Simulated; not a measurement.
# K(110) slab, 3 layers: a soft mode frozen in, part 2 of 3

Aim: this structure of K(110) slab, 3 layers is to be tested for unstable modes, and one is followed downhill.

DFT LDA, scalar-relativistic, plane waves, PAW; PAW set soft_1.

So far, highest frequency on the path or at a solved wavevector (cm⁻¹): step 2 (response at finite wavevector) 86. Also lowest frequency on the path (cm⁻¹): step 2 -16.3.

**6. Relaxation from the frozen mode**

Starting from the lowest point found, all atoms and the cell are let go, so that strain and other modes of the same symmetry can join in.

The program solves this slab on a cell height of its own, 40.2 Å, in place of the one typed.

The input, input.yaml:

```yaml
crystal:
  lattice:
    - [4.6580569026, 0.0, 0.0]
    - [0.0, 7.3657357343, 0.0]
    - [0.0, 0.0, 38.6492706294]
  atoms:
    - { symbol: K, position: [0.0, 0.0, 0.1581304147] }
    - { symbol: K, position: [0.5, 0.5, 0.1803612269] }
    - { symbol: K, position: [0.0, 0.5, 0.2758735114] }
    - { symbol: K, position: [0.5, 0.0, 0.2525871728] }
    - { symbol: K, position: [0.0, 0.0, 0.3480994573] }
    - { symbol: K, position: [0.5, 0.5, 0.3703302695] }
  periodic: [true, true, false]
kpoints:
  mp_grid: { grid: [8, 6, 1] }
hamiltonian:
  xc: lda
  pseudopotentials: { kind: paw, paw: { folder: soft_1 }, xc_functional: pbe }
scf:
  occupations: { method: methfessel_paxton, width: 0.2 }
output:
  forces: true
  stress: true
  eigenvalues: true
  write_density: true
  write_potential: true
  elf: true
  volumetric_format: npy
relax:
  adjacent_minimum: "off"
  f_tol: 0.002
  max_steps: 120
  cell: { stress_2d_tol: 0.005 }
```

Started as:

```console
$ dft run input.yaml --threads 4 --pin off --max-ram 16384MiB --backend cpu --events-out ev --progress --plain --runs-dir out
```

Numbers of over 12 decimals in the logs are rounded to 6 here.

Output:

```text
[...]
Crystal: 6 atoms, lattice volume = 1379.357 Å³
Basis set: ecut = 420 eV, 27005 PW (Γ)
Bands: 33, of which v1, the nominal top of the filled ones, is band 27 counted from 1 (26 counted from 0)
Symmetry: 8 space group operations
[...]
k-points: 20 of 48
[...]
SCF iter   1: F=—  HF=-8977.279847 eV  |F-HF|=—  |Δ(HF+E_count)|=         —  Δρ=3.28e-3  dr2=1.91e0  ethr=3.10e-3  ⟨swp⟩=15.7  Hψ=4638  notcnv=0
[...]
SCF iter  10: F=-8976.950177 eV  HF=-8976.950177 eV  |F-HF|=4.91e-11  |Δ(HF+E_count)|=   1.66e-9  S|Δr|=    0.00e0  Δρ=6.70e-8  dr2=1.39e-10  ethr=4.20e-12  ⟨swp⟩=7.2  Hψ=3686  notcnv=0
SCF 1 converged in 10 iterations: F = -8976.950177 eV  dr2 = 1.39e-10
[...]
relax step   1: F+E_penalty+E_count = -8976.95017727 eV  Δ(F+E_penalty+E_count) = +0.000e0 eV  max|allowed force component| = 1.911e-2 eV/Å  Δτ_max = 0.0000 Å  P = -0.126 N/m  Ω = 1379.357 Å³  fix = [c, alpha, beta]  reactions: c +0.000 N/m  (10 SCF iters, dr2 threshold 1.00e-7 eV, accepted)
Crystal: 6 atoms, lattice volume = 1375.840 Å³
Basis set: ecut = 420 eV, 26933 PW (Γ)
[...]
iter 1 solved again at ethr=3.20e-7 eV; its pass at ethr=3.10e-3 eV (dr2=1.73e-4 eV) is discarded
[...]
SCF iter   5: F=-8976.951791 eV  HF=-8976.951791 eV  |F-HF|=6.41e-9  |Δ(HF+E_count)|=   8.44e-9  S|Δr|=    0.00e0  Δρ=9.98e-7  dr2=1.99e-8  ethr=4.23e-11  ⟨swp⟩=15.6  Hψ=5460  notcnv=0
SCF 2 converged in 5 iterations: F = -8976.951791 eV  dr2 = 1.99e-8
relax step   2: F+E_penalty+E_count = -8976.95179059 eV  Δ(F+E_penalty+E_count) = -1.613e-3 eV  max|allowed force component| = 1.683e-2 eV/Å  Δτ_max = 0.0161 Å  P = -0.119 N/m  Ω = 1375.840 Å³  energy of the carried Pulay correction = +9.188e-6 eV  fix = [c, alpha, beta]  reactions: c +0.000 N/m  (5 SCF iters, dr2 threshold 2.28e-8 eV, accepted)
Crystal: 6 atoms, lattice volume = 1350.500 Å³
Basis set: ecut = 420 eV, 26449 PW (Γ)
[...]
SCF iter   1: F=—  HF=-8976.958882 eV  |F-HF|=—  |Δ(HF+E_count)|=         —  Δρ=4.30e-4  dr2=3.96e-3  ethr=4.26e-6  ⟨swp⟩=4.8  Hψ=4657  notcnv=0
eigensolver tolerance schedule calibrated: the retry pair's looser diagonalisation under-reported the residual by θ = 0.42 (0.15/decade); ethr = c·dr2/N_el runs at the constant in force after the calibration composes with the one it found (an armed cap, an earlier calibration), c = 4.7e-2
[...]
SCF iter   2: F=—  HF=-8976.958473 eV  |F-HF|=—  |Δ(HF+E_count)|=   4.10e-4  S|Δr|=    0.00e0  Δρ=8.08e-5  dr2=1.36e-4  ethr=3.43e-6  ⟨swp⟩=2.6  Hψ=1201  notcnv=0
[...]
SCF iter   7: F=-8976.958355 eV  HF=-8976.958355 eV  |F-HF|=1.92e-9  |Δ(HF+E_count)|=   3.32e-9  S|Δr|=    0.00e0  Δρ=4.09e-7  dr2=3.45e-9  ethr=1.53e-11  ⟨swp⟩=15.6  Hψ=5296  notcnv=0
SCF 3 converged in 7 iterations: F = -8976.958355 eV  dr2 = 3.45e-9
relax step   3: F+E_penalty+E_count = -8976.95835519 eV  Δ(F+E_penalty+E_count) = -6.565e-3 eV  max|allowed force component| = 7.803e-3 eV/Å  Δτ_max = 0.0947 Å  P = -0.051 N/m  Ω = 1350.500 Å³  energy of the carried Pulay correction = +7.609e-5 eV  fix = [c, alpha, beta]  reactions: c +0.000 N/m  (7 SCF iters, dr2 threshold 1.77e-8 eV, accepted)
[... from here on, the SCF cycles and remarks between the steps are left out ...]
relax step   4: F+E_penalty+E_count = -8976.96175529 eV  Δ(F+E_penalty+E_count) = -3.400e-3 eV  max|allowed force component| = 1.065e-2 eV/Å  Δτ_max = 0.1252 Å  P = +0.013 N/m  Ω = 1323.592 Å³  energy of the carried Pulay correction = +1.485e-4 eV  fix = [c, alpha, beta]  reactions: c +0.000 N/m  (8 SCF iters, dr2 threshold 3.80e-9 eV, accepted)
relax step   5: F+E_penalty+E_count = -8976.96335978 eV  Δ(F+E_penalty+E_count) = -1.604e-3 eV  max|allowed force component| = 9.818e-3 eV/Å  Δτ_max = 0.0997 Å  P = +0.024 N/m  Ω = 1309.906 Å³  energy of the carried Pulay correction = +1.859e-4 eV  fix = [c, alpha, beta]  reactions: c +0.000 N/m  (7 SCF iters, dr2 threshold 7.08e-9 eV, accepted)
relax step   6: F+E_penalty+E_count = -8976.96406107 eV  Δ(F+E_penalty+E_count) = -7.013e-4 eV  max|allowed force component| = 3.060e-3 eV/Å  Δτ_max = 0.0962 Å  P = +0.010 N/m  Ω = 1300.746 Å³  energy of the carried Pulay correction = +2.111e-4 eV  fix = [c, alpha, beta]  reactions: c +0.000 N/m  (7 SCF iters, dr2 threshold 6.02e-9 eV, accepted)
relax step   7: F+E_penalty+E_count = -8976.96422563 eV  Δ(F+E_penalty+E_count) = -1.646e-4 eV  max|allowed force component| = 1.603e-3 eV/Å  Δτ_max = 0.0383 Å  P = +0.003 N/m  Ω = 1306.577 Å³  energy of the carried Pulay correction = +1.950e-4 eV  fix = [c, alpha, beta]  reactions: c +0.000 N/m  (7 SCF iters, dr2 threshold 5.85e-10 eV, accepted)
relax step   8: F+E_penalty+E_count = -8976.96425298 eV  Δ(F+E_penalty+E_count) = -2.735e-5 eV  max|allowed force component| = 1.452e-4 eV/Å  Δτ_max = 0.0065 Å  P = +0.001 N/m  Ω = 1307.674 Å³  energy of the carried Pulay correction = +1.920e-4 eV  fix = [c, alpha, beta]  reactions: c +0.000 N/m  (7 SCF iters, dr2 threshold 2.23e-10 eV, accepted)
relax step   9: F+E_penalty+E_count = -8976.96426950 eV  Δ(F+E_penalty+E_count) = -1.651e-5 eV  max|allowed force component| = 6.825e-4 eV/Å  Δτ_max = 0.0024 Å  P = +0.000 N/m  Ω = 1307.929 Å³  energy of the carried Pulay correction = +1.913e-4 eV  fix = [c, alpha, beta]  reactions: c +0.000 N/m  (6 SCF iters, dr2 threshold 1.36e-10 eV, accepted)
relax step  10: F+E_penalty+E_count = -8976.96430331 eV  Δ(F+E_penalty+E_count) = -3.381e-5 eV  max|allowed force component| = 3.025e-4 eV/Å  Δτ_max = 0.0035 Å  P = +0.000 N/m  Ω = 1307.792 Å³  energy of the carried Pulay correction = +1.917e-4 eV  fix = [c, alpha, beta]  reactions: c +0.000 N/m  (6 SCF iters, dr2 threshold 8.40e-11 eV, accepted)
relax step  11: F+E_penalty+E_count = -8976.96431020 eV  Δ(F+E_penalty+E_count) = -6.890e-6 eV  max|allowed force component| = 7.230e-5 eV/Å  Δτ_max = 0.0018 Å  P = +0.000 N/m  Ω = 1307.576 Å³  energy of the carried Pulay correction = +1.923e-4 eV  fix = [c, alpha, beta]  reactions: c +0.000 N/m  (8 SCF iters, accepted)
[...]
SCF iter   1: F=—  HF=-8976.964300 eV  |F-HF|=—  |Δ(HF+E_count)|=         —  Δρ=1.18e-5  dr2=2.34e-7  ethr=1.73e-6  ⟨swp⟩=9.1  Hψ=6607  notcnv=0
eigensolver tolerance schedule: the retry pair's looser diagonalisation over-reported the residual by 3994.22 of it (diagonalisation noise at an unbounded share of the residual, at the tolerance the schedule requests for it); recorded, not acted on — ethr = c·dr2/N_el stays at c = 1.0e-1
[...]
SCF iter   2: F=—  HF=-8976.964182 eV  |F-HF|=—  |Δ(HF+E_count)|=   1.18e-4  S|Δr|=    0.00e0  Δρ=1.67e-6  dr2=2.15e-8  ethr=4.33e-10  ⟨swp⟩=4.2  Hψ=1875  notcnv=0
[...]
SCF iter   7: F=-8976.964182 eV  HF=-8976.964182 eV  |F-HF|=4.73e-11  |Δ(HF+E_count)|=  3.64e-12  S|Δr|=    0.00e0  Δρ=1.57e-9  dr2=7.20e-14  ethr=1.00e-12  ⟨swp⟩=9.7  Hψ=2825  notcnv=0
SCF 12 converged in 7 iterations: F = -8976.964182 eV  dr2 = 7.20e-14
relax step  12: F+E_penalty+E_count = -8976.96418193 eV  Δ(F+E_penalty+E_count) = +1.283e-4 eV  max|allowed force component| = 7.179e-5 eV/Å  Δτ_max = 0.0000 Å  P = -0.001 N/m  Ω = 1307.576 Å³  fix = [c, alpha, beta]  reactions: c +0.000 N/m  stress off target by 8.01e-4 N/m on what of the cell is left free  SCF on the basis re-selected at this cell (its energy is not comparable with the rows above)  (7 SCF iters)
basis re-selected at this cell: Δ(F+E_penalty+E_count) = +1.283e-4 eV, ΔP = -0.001 N/m vs the last step (what re-selecting the basis moved, of the pressure what is left beyond the Pulay correction that the steps carried, after the strain that the cell walked since its last selection, with what the two solves' SCF thresholds leave and, on support functions, any second-order correction that the steps lacked; it is no m [...]
WARN: The output density's exchange-correlation potential varies sharply where the density is thin. Do not read a vacuum level from v_tot or v_xc, or from such a field of the output density. On a cell that repeats whose density bears no net charge and no dipole along the vacuum's axis use v_es (v_loc + v_h of the components); under efield.dipole_correction with no amplitude use v_es + v_field, which holds any externa [...]
SCF converged after 7 iterations
[...]
Free energy (F): -8976.964182 eV
[...]
Internal energy: -8976.970473 eV  (E = F + TS)
E sigma→0 (E₀):  -8976.965755 eV
Entropy (-TS):   0.006291 eV (1.049 meV/atom)
Fermi energy:    -2.486861 eV
[...]
--- Forces (eV/Å), atoms counted from 1 ---
  atom   1  K     -0.00000000     0.00000000     0.00001672
  atom   2  K      0.00000000    -0.00000000    -0.00001806
  atom   3  K      0.00000000     0.00000000     0.00007179
  atom   4  K      0.00000000    -0.00000000    -0.00007179
  atom   5  K      0.00000000     0.00000000     0.00001806
  atom   6  K     -0.00000000    -0.00000000    -0.00001672
  max |Σ_I F_I| component: 6.78e-21 eV/Å
--- 2D stress c σ (N/m, compression-positive) ---
       -0.000801      -0.000000       0.000000
       -0.000000      -0.000638       0.000000
        0.000000       0.000000       0.000000
  P = ½ c Tr σ = -0.0007 N/m
--- Band table (eV; the first three rows and the last of 20) ---
  k-point 0: bands = [... 23 lower, -17.8781, -4.6775, -4.1118, -3.2303, -2.1525, -1.9461, -1.6744, -1.3965, ... 2 higher]
  k-point 1: bands = [... 23 lower, -17.8797, -4.5836, -4.0220, -3.1492, -2.5906, -2.0860, -2.0849, -1.3177, ... 2 higher]
  k-point 2: bands = [... 23 lower, -17.8839, -4.3073, -3.7593, -3.2736, -2.9382, -2.7155, -2.0825, -1.7377, ... 2 higher]
  k-point 19: bands = [... 23 lower, -17.8980, -2.1159, -2.1159, -2.0411, -2.0411, -1.7558, -1.7558, -1.4673, ... 2 higher]
--- Relaxed structure (11 steps of the walk, 11 accepted, 1 SCFs on fresh bases) ---
  F+E_penalty+E_count = -8976.96418193 eV   max|allowed force component| = 7.179e-5 eV/Å   (the final SCF, on the basis selected at the relaxed cell)
  cell:  # Å, volume = 1307.5761 Å³
    - [4.499442, 0.0, 0.0]
    - [0.0, 7.228575, 0.0]
    - [0.0, 0.0, 40.202739]
  atoms:
    - { symbol: K, position: [0, 0, 0.142353] }
    - { symbol: K, position: [0.500000, 0.500000, 0.173038] }
    - { symbol: K, position: [0, 0.500000, 0.269995] }
    - { symbol: K, position: [0.500000, 0, 0.238045] }
    - { symbol: K, position: [0, 0, 0.335002] }
    - { symbol: K, position: [0.500000, 0.500000, 0.365688] }
```

It took 3.7 min on 4 threads of Arm Neoverse V1, shared host; peak memory 1.8 GiB.

Step by step:

| step | energy less that of the first step (eV) | largest force component (eV/Å) | volume (Å³) |
| --- | --- | --- | --- |
| 1 | 0.0000 | 0.0191 | 1379.36 |
| 2 | -0.0016 | 0.0168 | 1375.84 |
| 3 | -0.0082 | 0.0078 | 1350.50 |
| 4 | -0.0116 | 0.0106 | 1323.59 |
| 5 | -0.0132 | 0.0098 | 1309.91 |
| 6 | -0.0139 | 0.0031 | 1300.75 |
| 7 | -0.0140 | 0.0016 | 1306.58 |
| 8 | -0.0141 | 0.0001 | 1307.67 |
| 9 | -0.0141 | 0.0007 | 1307.93 |
| 10 | -0.0141 | 0.0003 | 1307.79 |
| 11 | -0.0141 | 0.0001 | 1307.58 |
| 12* | -0.0140 | 0.0001 | 1307.58 |

Relaxation steps marked * repeat the geometry before them on a plane-wave basis chosen anew for their cell, so energy and pressure can jump there.

The run keeps the 8 symmetry operations that it works with, so distortions that break them were not tested.

| cell as run | before | after | change |
| --- | --- | --- | --- |
| a (Å) | 4.658 | 4.499 | -3.4 % |
| b (Å) | 7.366 | 7.229 | -1.9 % |

The atoms that moved most (Å, along periodic axes as changes of fractional coordinates times the final cell, across vacuum about the mean position):

| atom | dx | dy | dz | length |
| --- | --- | --- | --- | --- |
| K1 | 0.000 | 0.000 | -0.389 | 0.389 |
| K6 | 0.000 | 0.000 | 0.389 | 0.389 |
| K4 | 0.000 | 0.000 | -0.192 | 0.192 |
| K3 | 0.000 | 0.000 | 0.192 | 0.192 |
| K5 | 0.000 | 0.000 | 0.014 | 0.014 |
| K2 | 0.000 | 0.000 | -0.014 | 0.014 |

The relaxed structure:

```xyz
6
Lattice="4.4994 0.0000 0.0000 0.0000 7.2286 0.0000 0.0000 0.0000 40.2027" Properties=species:S:1:pos:R:3
K     0.0000    0.0000    5.7230
K     2.2497    3.6143    6.9566
K     0.0000    3.6143   10.8545
K     2.2497    0.0000    9.5701
K     0.0000    0.0000   13.4680
K     2.2497    3.6143   14.7017
```

Numbers from this step:

- area per atom: 5.421 Å²

Valence density in the ac plane at fractional y = 0.000, with atoms of K within 0.2 Å of it. It is the smooth field of the valence electrons, not physical close to the nuclei.

Ten steps, logarithmic in the rise over the least value, from '_' (0.0 e/Å³) to '@' (3.2 e/Å³), each cell a mean:
```
____________________________
____________________________
____________________________
____________________________
____________________________
____________________________
____________________________
____________________________
____________________________
____________________________
____________________________
____________________________
____________________________
____________________________
____________________________
@@%%**==::..______..::++##%%
%%##++--......__....::==**##
........--++******==::......
__....--++%%@@@@@@##==::....
--::....................::::
@@@@##==::..........--**%%@@
----::..______________..::--
____________________________
____________________________
```
Columns run along a (4.5 Å), rows up along c (40.2 Å). Atoms in or near the plane, at fractional coordinates: K at (0.00, 0.14), K at (0.50, 0.24), K at (0.00, 0.34).

ELF in the ac plane at fractional y = 0.000, with atoms of K within 0.2 Å of it. It is the smooth field of the valence electrons, not physical close to the nuclei.

Values, 24 rows by 14 columns, each cell a mean:
```
0.00 0.00 0.00 0.00 0.00 0.00 0.00 0.00 0.00 0.00 0.00 0.00 0.00 0.00
0.00 0.00 0.00 0.00 0.00 0.00 0.00 0.00 0.00 0.00 0.00 0.00 0.00 0.00
0.00 0.00 0.00 0.00 0.00 0.00 0.00 0.00 0.00 0.00 0.00 0.00 0.00 0.00
0.00 0.00 0.00 0.00 0.00 0.00 0.00 0.00 0.00 0.00 0.00 0.00 0.00 0.00
0.00 0.00 0.00 0.00 0.00 0.00 0.00 0.00 0.00 0.00 0.00 0.00 0.00 0.00
0.00 0.00 0.00 0.00 0.00 0.00 0.00 0.00 0.00 0.00 0.00 0.00 0.00 0.00
0.00 0.00 0.00 0.00 0.00 0.00 0.00 0.00 0.00 0.00 0.00 0.00 0.00 0.00
0.00 0.00 0.00 0.00 0.00 0.00 0.00 0.00 0.00 0.00 0.00 0.00 0.00 0.00
0.00 0.00 0.00 0.00 0.00 0.00 0.00 0.00 0.00 0.00 0.00 0.00 0.00 0.00
0.00 0.00 0.00 0.00 0.00 0.00 0.00 0.00 0.00 0.00 0.00 0.00 0.00 0.00
0.00 0.00 0.00 0.00 0.00 0.00 0.00 0.00 0.00 0.00 0.00 0.00 0.00 0.00
0.00 0.00 0.00 0.00 0.00 0.00 0.00 0.00 0.00 0.00 0.00 0.00 0.00 0.00
0.00 0.00 0.00 0.00 0.00 0.00 0.00 0.00 0.00 0.00 0.00 0.00 0.00 0.00
0.06 0.06 0.06 0.06 0.06 0.06 0.06 0.06 0.06 0.06 0.06 0.06 0.06 0.06
0.12 0.12 0.14 0.18 0.23 0.30 0.34 0.35 0.33 0.27 0.21 0.16 0.13 0.12
0.63 0.65 0.58 0.33 0.10 0.09 0.25 0.33 0.17 0.08 0.16 0.46 0.62 0.65
0.50 0.49 0.40 0.22 0.11 0.14 0.26 0.31 0.21 0.12 0.13 0.31 0.44 0.50
0.37 0.27 0.16 0.14 0.23 0.35 0.41 0.42 0.40 0.31 0.19 0.13 0.19 0.31
0.24 0.13 0.06 0.20 0.52 0.71 0.72 0.70 0.74 0.66 0.41 0.10 0.07 0.17
0.25 0.22 0.16 0.12 0.13 0.21 0.30 0.32 0.27 0.17 0.12 0.13 0.18 0.23
0.78 0.84 0.79 0.46 0.12 0.08 0.30 0.42 0.18 0.07 0.21 0.64 0.83 0.82
0.25 0.22 0.15 0.10 0.13 0.24 0.42 0.48 0.35 0.18 0.11 0.11 0.18 0.23
0.12 0.12 0.13 0.14 0.15 0.15 0.16 0.16 0.16 0.15 0.14 0.13 0.12 0.12
0.01 0.01 0.01 0.01 0.01 0.01 0.01 0.01 0.01 0.01 0.01 0.01 0.01 0.01
```
Columns run along a (4.5 Å), rows up along c (40.2 Å). Atoms in or near the plane, at fractional coordinates: K at (0.00, 0.14), K at (0.50, 0.24), K at (0.00, 0.34).

Electrostatic potential energy in the ac plane at fractional y = 0.000, with atoms of K within 0.2 Å of it. With pseudopotentials it is smooth inside the atoms' cores, unlike the true potential.

Ten even steps from '_' (-27 eV) to '@' (0 eV), each cell a mean:
```
@@@@@@@@@@@@@@@@@@@@@@@@@@@@
@@@@@@@@@@@@@@@@@@@@@@@@@@@@
@@@@@@@@@@@@@@@@@@@@@@@@@@@@
@@@@@@@@@@@@@@@@@@@@@@@@@@@@
@@@@@@@@@@@@@@@@@@@@@@@@@@@@
@@@@@@@@@@@@@@@@@@@@@@@@@@@@
@@@@@@@@@@@@@@@@@@@@@@@@@@@@
@@@@@@@@@@@@@@@@@@@@@@@@@@@@
@@@@@@@@@@@@@@@@@@@@@@@@@@@@
@@@@@@@@@@@@@@@@@@@@@@@@@@@@
@@@@@@@@@@@@@@@@@@@@@@@@@@@@
@@@@@@@@@@@@@@@@@@@@@@@@@@@@
@@@@@@@@@@@@@@@@@@@@@@@@@@@@
@@@@@@@@@@@@@@@@@@@@@@@@@@@@
@@@@@@@@@@@@@@@@@@@@@@@@@@@@
::--==##%%@@@@@@@@@@%%**--::
==++**%%@@@@@@@@@@@@%%##++==
@@@@@@@@%%##**++**##%%@@@@@@
@@@@@@%%**::....::--##%%@@@@
%%%%@@@@@@@@@@@@@@@@@@@@@@%%
____::**%%@@@@@@@@@@%%++..__
%%%%%%@@@@@@@@@@@@@@@@@@%%%%
@@@@@@@@@@@@@@@@@@@@@@@@@@@@
@@@@@@@@@@@@@@@@@@@@@@@@@@@@
```
Columns run along a (4.5 Å; values clipped at the 3rd and 97th percentile), rows up along c (40.2 Å). Atoms in or near the plane, at fractional coordinates: K at (0.00, 0.14), K at (0.50, 0.24), K at (0.00, 0.34).

The distorted start has space group Pmmn; the relaxation ends in Pmmn.

**7. The new phase in its own primitive cell**

The relaxed structure is symmetrised, reduced to its primitive cell and relaxed tightly, as its phonons need.

The program solves this slab on a cell height of its own, 41.8 Å, in place of the one typed.

input.yaml, the sections that differ from step 6:

```yaml
crystal:
  lattice:
    - [4.4994420384, 0.0, 0.0]
    - [0.0, 7.2285747742, 0.0]
    - [0.0, 0.0, 40.2027392314]
  atoms:
    - { symbol: K, position: [0.0, 0.0, 0.1423525418] }
    - { symbol: K, position: [0.5, 0.5, 0.1730381684] }
    - { symbol: K, position: [0.0, 0.5, 0.2699951131] }
    - { symbol: K, position: [0.5, 0.0, 0.2380453933] }
    - { symbol: K, position: [0.0, 0.0, 0.3350023381] }
    - { symbol: K, position: [0.5, 0.5, 0.3656879647] }
  periodic: [true, true, false]
output:
  forces: true
  stress: true
  eigenvalues: true
relax:
  adjacent_minimum: "off"
  f_tol: 0.001
  max_steps: 60
  cell: { stress_2d_tol: 0.002 }
# kpoints, hamiltonian, scf: as in step 6
```

Output:

```text
[...]
Crystal: 6 atoms, lattice volume = 1358.141 Å³
Basis set: ecut = 420 eV, 26577 PW (Γ)
Bands: 33, of which v1, the nominal top of the filled ones, is band 27 counted from 1 (26 counted from 0)
Symmetry: 8 space group operations
[...]
k-points: 20 of 48
[...]
cell:  # Å, volume = 1358.1405 Å³
    - [4.4994420384, 0.0, 0.0]
    - [0.0, 7.2285747742, 0.0]
    - [0.0, 0.0, 41.757392]
  atoms:
    - { symbol: K, position: [0.0, 0.0, 0.137053] }
    - { symbol: K, position: [0.5, 0.5, 0.166596] }
    - { symbol: K, position: [0.0, 0.5, 0.259943] }
    - { symbol: K, position: [0.5, 0.0, 0.229183] }
    - { symbol: K, position: [0.0, 0.0, 0.322530] }
    - { symbol: K, position: [0.5, 0.5, 0.352073] }
[key lines of the parts left out:]
SCF converged after 11 iterations
Free energy (F): -8976.964176 eV
Fermi energy:    -2.486909 eV
P = ½ c Tr σ = -0.0007 N/m
```

It took 47 s on 4 threads; peak memory 1.9 GiB.

Little changed from the start: no atom moved by 0.005 Å and no cell edge by 0.1 %.

The largest force component left is 0.089 meV/Å, within the tolerances set.

(Continued in part 3 of 3.)

[Logs are printed without paths, hosts, clocks, repeated set-up lines and the standing remarks that a program may print on its own settings, such as how far it seeks lower states.]

[Hosts, paths, dates, database ids (printed as entryN), source tags and the programs' standing remarks are cut or masked in the printed files.]
